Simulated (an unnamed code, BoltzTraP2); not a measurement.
# KAgBr2 (invented, CuAu-ordered zincblende type): deformation potentials from strained cells

Wanted: volume and shear deformation potentials of KAgBr2 (invented, CuAu-ordered zincblende type), with elastic constants from the same runs. The cell was relaxed beforehand at this level; its volume lies 2.2 % over that of the starting entry.

Method: DFT PBE, scalar-relativistic, plane waves, PAW, in the unnamed code.

## Step 1: Set-up

It takes space group P-4m2 (No. 115, tetragonal). Conventional cell: a = 4.947 Å, b = 4.947 Å, c = 6.472 Å, α = 90.00°, β = 90.00°, γ = 90.00°. K has 4 Br at 3.18 Å nearest. Nearest to Ag lie 4 Br at 2.76 Å. Nearest to Br lie 2 Ag at 2.76 Å and 2 K at 3.18 Å. Farther neighbours and most contacts between anions are not listed.

## Step 2: Tight relaxation

The runs that follow take small differences, which need a base closer to rest than an ordinary relaxation gives.

input.yaml reads:

```yaml
crystal:
  lattice:
    - [4.9469567176, 0.0, 0.0]
    - [0.0, 4.9469567176, 0.0]
    - [0.0, 0.0, 6.4723914093]
  atoms:
    - { symbol: K, position: [0.0, 0.0, 0.0] }
    - { symbol: Ag, position: [0.5, 0.5, 0.5] }
    - { symbol: Br, position: [0.0, 0.5, 0.309484749] }
    - { symbol: Br, position: [0.5, 0.0, 0.690515251] }
kpoints:
  mp_grid: { grid: [6, 6, 4] }
hamiltonian:
  xc: pbe
scf:
  occupations: { method: fixed }
output:
  forces: true
  stress: true
  eigenvalues: true
relax:
  adjacent_minimum: "off"
  f_tol: 0.001
  max_steps: 60
  cell: { stress_tol: 0.01 }
```

Started as:

```console
$ dft run input.yaml --threads 2 --pin off --max-ram 5120MiB --backend cpu --events-out ev --progress --plain --runs-dir out
```

Numbers of over 12 decimals in the logs are rounded to 6 here.

Output:

```text
Engine: dft, x86_64-unknown-linux-gnu
Pseudopotentials: kind: paw
Pseudopotential: K, paw, valence charge 9, recommended cutoff 420 eV (normal), K.paw
Pseudopotential: Ag, paw, valence charge 19, recommended cutoff 420 eV (normal), Ag.paw
Pseudopotential: Br, paw, valence charge 7, recommended cutoff 420 eV (normal), Br.paw
Functional definition: PBE
  parameter kappa = 0.804
[...]
F+E_penalty+E_count = -14698.72252389 eV   max|allowed force component| = 2.209e-4 eV/Å   (the final SCF, on the basis selected at the relaxed cell)
  cell:  # Å, volume = 158.3196 Å³
    - [4.945871, 0, 0]
    - [0, 4.945871, 0.0]
    - [0, 0.0, 6.472155]
  atoms:
    - { symbol: K, position: [0, 0, 0] }
    - { symbol: Ag, position: [0.500000, 0.500000, 0.5] }
    - { symbol: Br, position: [0, 0.500000, 0.309638] }
    - { symbol: Br, position: [0.500000, 0, 0.690362] }
[key lines of the parts left out:]
SCF converged after 7 iterations
Free energy (F): -14698.722524 eV
Fermi energy:    1.749545 eV
P = ⅓ Tr σ = -0.0036 GPa (-0.036 kbar)
```

Wall time 5.3 s (2 threads of AMD EPYC 9R45, shared host); peak memory 0.52 GiB.

Little changed from the start: no atom moved by 0.005 Å and no cell edge by 0.1 %.

Numbers from this step:

| Property | Result |
| --- | --- |
| free energy | -14698.7225 eV |
| pressure | -0.003563 GPa |
| energy per atom | -3674.6806 eV |
| volume per atom | 39.58 Å³ |
| VBM k | 0.1667, 0.1667, 0 |
| CBM k | 0, 0, 0 |
| gap on the ground-state mesh | 2.198 eV |
| direct gap on the ground-state mesh | 2.347 eV |

## Step 3: Curvature at the band edges

Central differences along 13 directions give the curvature at each extremum. Two step lengths are used, which the caption names.

input.yaml reads:

```yaml
crystal:
  lattice:
    - [4.9458713143, 0.0, 0.0]
    - [0.0, 4.9458713143, 0.0]
    - [0.0, 0.0, 6.4721553408]
  atoms:
    - { symbol: K, position: [0.0, 0.0, 0.0] }
    - { symbol: Ag, position: [0.5, 0.5, 0.5] }
    - { symbol: Br, position: [0.0, 0.5, 0.3096378919] }
    - { symbol: Br, position: [0.5, 0.0, 0.6903621081] }
kpoints:
  mp_grid: { grid: [6, 6, 4] }
hamiltonian:
  xc: pbe
scf:
  occupations: { method: gaussian, width: 0.01 }
  n_extra_bands: 10
output:
  eigenvalues: true
  eigenstates:
    kpoints:
      - [0.0, 0.0, 0.0]
      - [0.006297279, 0.0, 0.0]
      - [0.0, 0.006297279, 0.0]
      - [0.0, 0.0, 0.008240604]
      - [0.004452849, 0.004452849, 0.0]
      - [0.004452849, -0.004452849, 0.0]
      - [0.004452849, 0.0, 0.005826987]
      - [0.004452849, 0.0, -0.005826987]
      [... 98 more points cut here ...]
checkpoint:
  read: start.run
  write: ck
  compress: false
  write_wavefunctions: false
  write_every: 100000
```

Output:

```text
Warning: checkpoint.read: basis.xc_grid differs: saved 2, current 1 (points along each axis for each point of the dense box; where the key is left out runs that use forces, runs that use the stress, dielectric runs by a finite field, finite-displacement phonons, runs of phonons.displacement_patterns under a GGA or a meta-GGA, phonons by method: dfpt, dielectric runs by the response, runs on support functions, runs on [...]
[...]
--- Band table (eV; the first three rows and the last of 30) ---
  k-point 0: bands = [... 17 lower, 0.5812, 1.5603, 1.5603, 1.6010, 3.9471, 6.4549, 7.4080, 8.5232, ... 6 higher]
  k-point 1: bands = [... 17 lower, 0.5743, 1.4819, 1.5716, 1.5716, 4.3565, 6.4235, 7.7003, 8.2847, ... 6 higher]
  k-point 2: bands = [... 17 lower, 0.5669, 1.3832, 1.5828, 1.5828, 4.9037, 6.1179, 8.3174, 8.3507, ... 6 higher]
  k-point 29: bands = [... 17 lower, 0.2661, 0.4953, 1.0075, 1.2200, 7.5009, 7.5009, 7.5482, 7.8218, ... 6 higher]
[key lines of the parts left out:]
SCF converged after 3 iterations
Free energy (F): -14698.722718 eV
Fermi energy:    2.848310 eV
```

Run time: 6.2 s. Hardware: 2 threads; peak memory 0.59 GiB; 12 s of CPU time.

This step gave:

| Item | Value |
| --- | --- |
| free energy | -14698.7227 eV |
| energy per atom | -3674.6807 eV |
| gap | 2.196 eV |
| direct gap on the ground-state mesh | 2.346 eV |
| least direct gap at the extrema | 2.346 eV |

Principal masses from central differences at 0.008 and 0.03 1/Å; none where several bands meet, where no mass tensor could be fitted or where the gap at the point is too small for a parabola. Band extrema:

| band | point | k1 | k2 | k3 | valleys in the zone | degeneracy | E - E_VBM (eV) | direct gap there (eV) | m1 (m_e) | m2 (m_e) | m3 (m_e) | DOS mass of one valley (m_e) | conductivity mass (m_e) | non-parabolicity (1/eV) |
| --- | --- | --- | --- | --- | --- | --- | --- | --- | --- | --- | --- | --- | --- | --- |
| conduction | Γ | 0 | 0 | 0 | 1 | 1 | 2.196 | 2.346 | 0.341 | 0.341 | 0.473 | 0.38 | 0.376 | - |
| valence | Γ-M 0.30 | 0.1519 | 0.1519 | 0 | 4 | 1 | 0 | 2.895 | 1.64 | 1.69 | 11.4 | 3.16 | 2.33 | - |

The refined gap is 2.196 eV, within a few meV of the value on the ground-state mesh.

## Step 4: Strained cell: uniform, +0.5 %

Uniform scaling of the cell gives the volume potentials and the stiffness against it.

The cell differs from the one that the last finished run ended in (a 4.946 → 4.971 Å, b 4.946 → 4.971 Å, c 6.472 → 6.505 Å).

input.yaml reads:

```yaml
crystal:
  lattice:
    - [4.9706006708, 0.0, 0.0]
    - [0.0, 4.9706006708, 0.0]
    - [0.0, 0.0, 6.5045161175]
  atoms:
    - { symbol: K, position: [0.0, 0.0, 0.0] }
    - { symbol: Ag, position: [0.5, 0.5, 0.5] }
    - { symbol: Br, position: [0.0, 0.5, 0.3096378919] }
    - { symbol: Br, position: [0.5, 0.0, 0.6903621081] }
kpoints:
  mp_grid: { grid: [4, 4, 4] }
hamiltonian:
  xc: pbe
scf:
  occupations: { method: gaussian, width: 0.01 }
  n_extra_bands: 7
output:
  forces: true
  stress: true
  eigenvalues: true
  eigenstates:
    kpoints:
      - [0.0, 0.0, 0.0]
      - [-0.151908382, -0.151908382, 0.0]
      - [-0.151908382, 0.151908382, 0.0]
  write_potential: true
  volumetric_format: npy
relax:
  adjacent_minimum: "off"
  f_tol: 0.002
  max_steps: 30
```

Output:

```text
[...]
k-point 17: bands = [... 17 lower, 0.1773, 0.4087, 0.8961, 1.1206, 7.3748, 7.3864, 7.3864, 7.6847, ... 3 higher]
--- Relaxed structure (3 steps of the walk, 3 accepted, 0 SCFs on fresh bases) ---
  F+E_penalty+E_count = -14698.71935867 eV   max|allowed force component| = 4.076e-7 eV/Å
  atoms:
    - { symbol: K, position: [0, 0.0, 0.0] }
    - { symbol: Ag, position: [0.5, 0.5, 0.5] }
    - { symbol: Br, position: [0, 0.5, 0.310343] }
    - { symbol: Br, position: [0.5, 0.0, 0.689657] }
[key lines of the parts left out:]
SCF converged after 4 iterations
Free energy (F): -14698.719359 eV
Fermi energy:    2.696427 eV
P = ⅓ Tr σ = -0.2355 GPa (-2.355 kbar)
```

Wall time 3.3 s (2 threads); peak memory 0.48 GiB; 6.3 s of CPU time.

No atom moved by 0.005 Å in the relaxation.

A gap read on the k-mesh alone can miss the band edges.

From the run's Fermi level; bands 1 to 21 are filled. Levels at the listed points:

```
     k1       k2  k3  band 19 (eV)  band 20 (eV)  band 21 (eV)  band 22 (eV)  band 23 (eV)  band 24 (eV)
      0        0   0        -1.257        -1.257        -1.219         1.125         3.662          4.57
-0.1519  -0.1519   0        -1.623        -1.562        -1.066         1.815         4.106         4.801
-0.1519   0.1519   0        -1.623        -1.562        -1.066         1.815         4.106         4.801
```

The pressure is -0.24 GPa.

## Step 5: Strained cell: uniform, -0.5 %

The opposite sign, so that central differences cancel the even orders.

The cell differs from the one that the last finished run ended in (a 4.971 → 4.921 Å, b 4.971 → 4.921 Å, c 6.505 → 6.440 Å).

input.yaml: that of step 4 with these lines changed.

```diff
@@ -2,5 +2,5 @@
   lattice:
-    - [4.9706006708, 0.0, 0.0]
-    - [0.0, 4.9706006708, 0.0]
-    - [0.0, 0.0, 6.5045161175]
+    - [4.9211419577, 0.0, 0.0]
+    - [0.0, 4.9211419577, 0.0]
+    - [0.0, 0.0, 6.4397945641]
   atoms:
```

Output:

```text
[...]
Crystal: 4 atoms, lattice volume = 155.957 Å³
Basis set: ecut = 420 eV, 3097 PW (Γ), exchange–correlation on 72×72×90 points (8 copies of the dense FFT grid, shifted against one another)
Bands: 28, of which v1, the nominal top of the filled ones, is band 21 counted from 1 (20 counted from 0)
Symmetry: 8 space group operations
[...]
k-point 17: bands = [... 17 lower, 0.3583, 0.5878, 1.1242, 1.3258, 7.6241, 7.6241, 7.7322, 7.9596, ... 3 higher]
--- Relaxed structure (2 steps of the walk, 2 accepted, 0 SCFs on fresh bases) ---
  F+E_penalty+E_count = -14698.71921087 eV   max|allowed force component| = 1.778e-3 eV/Å
  atoms:
    - { symbol: K, position: [0, 0.0, 0.0] }
    - { symbol: Ag, position: [0.5, 0.5, 0.5] }
    - { symbol: Br, position: [0, 0.5, 0.309149] }
    - { symbol: Br, position: [0.5, 0.0, 0.690851] }
[key lines of the parts left out:]
SCF converged after 5 iterations
Free energy (F): -14698.719211 eV
Fermi energy:    2.947999 eV
P = ⅓ Tr σ = 0.2604 GPa (2.604 kbar)
```

It took 2.5 s on 2 threads; peak memory 0.47 GiB.

No atom moved by 0.005 Å in the relaxation.

From the run's Fermi level; bands 1 to 21 are filled. Levels at the listed points:

```csv
k1,k2,k3,band 19 (eV),band 20 (eV),band 21 (eV),band 22 (eV),band 23 (eV),band 24 (eV)
0,0,0,-1.261,-1.261,-1.218,1.131,3.611,4.603
-0.1519,-0.1519,0,-1.642,-1.576,-1.069,1.84,4.076,4.87
-0.1519,0.1519,0,-1.642,-1.576,-1.069,1.84,4.076,4.87
```

The pressure is 0.26 GPa.

## Step 6: Strained cell: along x, +0.5 %

A stretch along x gives the potentials and stresses for that axis.

The cell differs from the one that the last finished run ended in (a 4.921 → 4.971 Å, b 4.921 → 4.946 Å, c 6.440 → 6.472 Å).

input.yaml: that of step 5 with these lines changed.

```diff
@@ -2,5 +2,5 @@
   lattice:
-    - [4.9211419577, 0.0, 0.0]
-    - [0.0, 4.9211419577, 0.0]
-    - [0.0, 0.0, 6.4397945641]
+    - [4.9706006708, 0.0, 0.0]
+    - [0.0, 4.9458713143, 0.0]
+    - [0.0, 0.0, 6.4721553408]
   atoms:
```

Output:

```text
[...]
Crystal: 4 atoms, lattice volume = 159.111 Å³
Basis set: ecut = 420 eV, 3121 PW (Γ), exchange–correlation on 72×72×90 points (8 copies of the dense FFT grid, shifted against one another)
Bands: 28, of which v1, the nominal top of the filled ones, is band 21 counted from 1 (20 counted from 0)
Symmetry: 4 space group operations
[...]
k-point 26: bands = [... 17 lower, 0.2363, 0.4697, 0.9696, 1.1926, 7.4649, 7.4709, 7.4923, 7.7741, ... 3 higher]
--- Relaxed structure (3 steps of the walk, 3 accepted, 0 SCFs on fresh bases) ---
  F+E_penalty+E_count = -14698.72084306 eV   max|allowed force component| = 1.326e-3 eV/Å
  atoms:
    - { symbol: K, position: [0, 0, -0.000619338] }
    - { symbol: Ag, position: [0.500000, 0.5, 0.499549] }
    - { symbol: Br, position: [0, 0.5, 0.310694] }
    - { symbol: Br, position: [0.500000, 0, 0.690377] }
[key lines of the parts left out:]
SCF converged after 6 iterations
Free energy (F): -14698.720843 eV
Fermi energy:    2.778800 eV
P = ⅓ Tr σ = -0.0829 GPa (-0.829 kbar)
```

It took 5 s on 2 threads; peak memory 0.5 GiB.

Relaxation path:

```
step  energy less that of the first step (eV)  largest force component (eV/Å)
   1                                   0.0000                          0.0175
   2                                  -0.0001                          0.0074
   3                                  -0.0001                          0.0013
```

Forces are held to the 4 operations that the run works with; a distortion that breaks them can't arise in this run.

Final coordinates:

```xyz
4
Lattice="4.9706 0.0000 0.0000 0.0000 4.9459 0.0000 0.0000 0.0000 6.4722" Properties=species:S:1:pos:R:3 pbc="T T T"
K     0.0000    0.0000   -0.0040
Ag    2.4853    2.4729    3.2332
Br    0.0000    2.4729    2.0109
Br    2.4853    0.0000    4.4682
```

From the run's Fermi level; bands 1 to 21 are filled. Levels at the listed points:

```
     k1       k2  k3  band 19 (eV)  band 20 (eV)  band 21 (eV)  band 22 (eV)  band 23 (eV)  band 24 (eV)
      0        0   0        -1.268        -1.256        -1.221         1.125         3.648         4.575
-0.1519  -0.1519   0        -1.633        -1.569        -1.067          1.82         4.096         4.821
-0.1519   0.1519   0        -1.633        -1.569        -1.067          1.82         4.096         4.821
```

## Step 7: Strained cell: along x, -0.5 %

The opposite sign, so that central differences cancel the even orders.

The cell differs from the one that the last finished run ended in (a 4.971 → 4.921 Å).

input.yaml: that of step 6 with these lines changed.

```diff
@@ -2,3 +2,3 @@
   lattice:
-    - [4.9706006708, 0.0, 0.0]
+    - [4.9211419577, 0.0, 0.0]
     - [0.0, 4.9458713143, 0.0]
```

Output:

```text
[...]
Crystal: 4 atoms, lattice volume = 157.528 Å³
Basis set: ecut = 420 eV, 3101 PW (Γ), exchange–correlation on 72×72×90 points (8 copies of the dense FFT grid, shifted against one another)
Bands: 28, of which v1, the nominal top of the filled ones, is band 21 counted from 1 (20 counted from 0)
Symmetry: 4 space group operations
[...]
--- Relaxed structure (3 steps of the walk, 3 accepted, 0 SCFs on fresh bases) ---
  F+E_penalty+E_count = -14698.72079874 eV   max|allowed force component| = 6.617e-4 eV/Å
  atoms:
    - { symbol: K, position: [0.0, 0.0, 0.000645805] }
    - { symbol: Ag, position: [0.5, 0.500000, 0.500555] }
    - { symbol: Br, position: [0.0, 0.500000, 0.308673] }
    - { symbol: Br, position: [0.5, 0.0, 0.690125] }
[key lines of the parts left out:]
SCF converged after 6 iterations
Free energy (F): -14698.720799 eV
Fermi energy:    2.865172 eV
P = ⅓ Tr σ = 0.0899 GPa (0.899 kbar)
```

It took 5 s on 2 threads; peak memory 0.51 GiB; 9.8 s of CPU time.

Step by step:

```
step  energy less that of the first step (eV)  largest force component (eV/Å)
   1                                   0.0000                          0.0165
   2                                  -0.0001                          0.0073
   3                                  -0.0001                          0.0007
```

Forces are held to the 4 operations that the run works with; a distortion that breaks them can't arise in this run.

The relaxed structure:

```xyz
4
Lattice="4.9211 0.0000 0.0000 0.0000 4.9459 0.0000 0.0000 0.0000 6.4722" Properties=species:S:1:pos:R:3 pbc="T T T"
K     0.0000    0.0000    0.0042
Ag    2.4606    2.4729    3.2397
Br    0.0000    2.4729    1.9978
Br    2.4606    0.0000    4.4666
```

From the run's Fermi level; bands 1 to 21 are filled. Levels at the listed points:

| k1 | k2 | k3 | band 19 (eV) | band 20 (eV) | band 21 (eV) | band 22 (eV) | band 23 (eV) | band 24 (eV) |
| --- | --- | --- | --- | --- | --- | --- | --- | --- |
| 0 | 0 | 0 | -1.265 | -1.252 | -1.218 | 1.129 | 3.624 | 4.599 |
| -0.1519 | -0.1519 | 0 | -1.635 | -1.569 | -1.071 | 1.832 | 4.084 | 4.849 |
| -0.1519 | 0.1519 | 0 | -1.635 | -1.569 | -1.071 | 1.832 | 4.084 | 4.849 |

## Step 8: Strained cell: along z, +0.5 %

A stretch along z gives the potentials and stresses for that axis.

The cell differs from the one that the last finished run ended in (a 4.921 → 4.946 Å, c 6.472 → 6.505 Å).

input.yaml: that of step 7 with these lines changed.

```diff
@@ -2,5 +2,5 @@
   lattice:
-    - [4.9211419577, 0.0, 0.0]
+    - [4.9458713143, 0.0, 0.0]
     - [0.0, 4.9458713143, 0.0]
-    - [0.0, 0.0, 6.4721553408]
+    - [0.0, 0.0, 6.5045161175]
   atoms:
```

Output:

```text
[...]
Crystal: 4 atoms, lattice volume = 159.111 Å³
Basis set: ecut = 420 eV, 3121 PW (Γ), exchange–correlation on 72×72×90 points (8 copies of the dense FFT grid, shifted against one another)
Bands: 28, of which v1, the nominal top of the filled ones, is band 21 counted from 1 (20 counted from 0)
Symmetry: 8 space group operations
[...]
k-point 17: bands = [... 17 lower, 0.2402, 0.4629, 0.9739, 1.1801, 7.4584, 7.4584, 7.4912, 7.7788, ... 3 higher]
--- Relaxed structure (2 steps of the walk, 2 accepted, 0 SCFs on fresh bases) ---
  F+E_penalty+E_count = -14698.72091583 eV   max|allowed force component| = 5.109e-4 eV/Å
  atoms:
    - { symbol: K, position: [0, 0.0, 0.0] }
    - { symbol: Ag, position: [0.5, 0.5, 0.5] }
    - { symbol: Br, position: [0, 0.5, 0.309525] }
    - { symbol: Br, position: [0.5, 0.0, 0.690475] }
[key lines of the parts left out:]
SCF converged after 4 iterations
Free energy (F): -14698.720916 eV
Fermi energy:    2.779827 eV
P = ⅓ Tr σ = -0.0706 GPa (-0.706 kbar)
```

Run time: 2.3 s. Hardware: 2 threads; peak memory 0.48 GiB; 4.5 s of CPU time.

(Part 1 of 2 ends here.)

[Launcher and loader lines and one remark on files are left out of these logs.]

[Logs are printed without paths, hosts, clocks, repeated set-up lines and the standing remarks that a program may print on its own settings, such as how far it seeks lower states.]

[Hosts, paths, dates, database ids (printed as entryN), source tags and the programs' standing remarks are cut or masked in the printed files.]
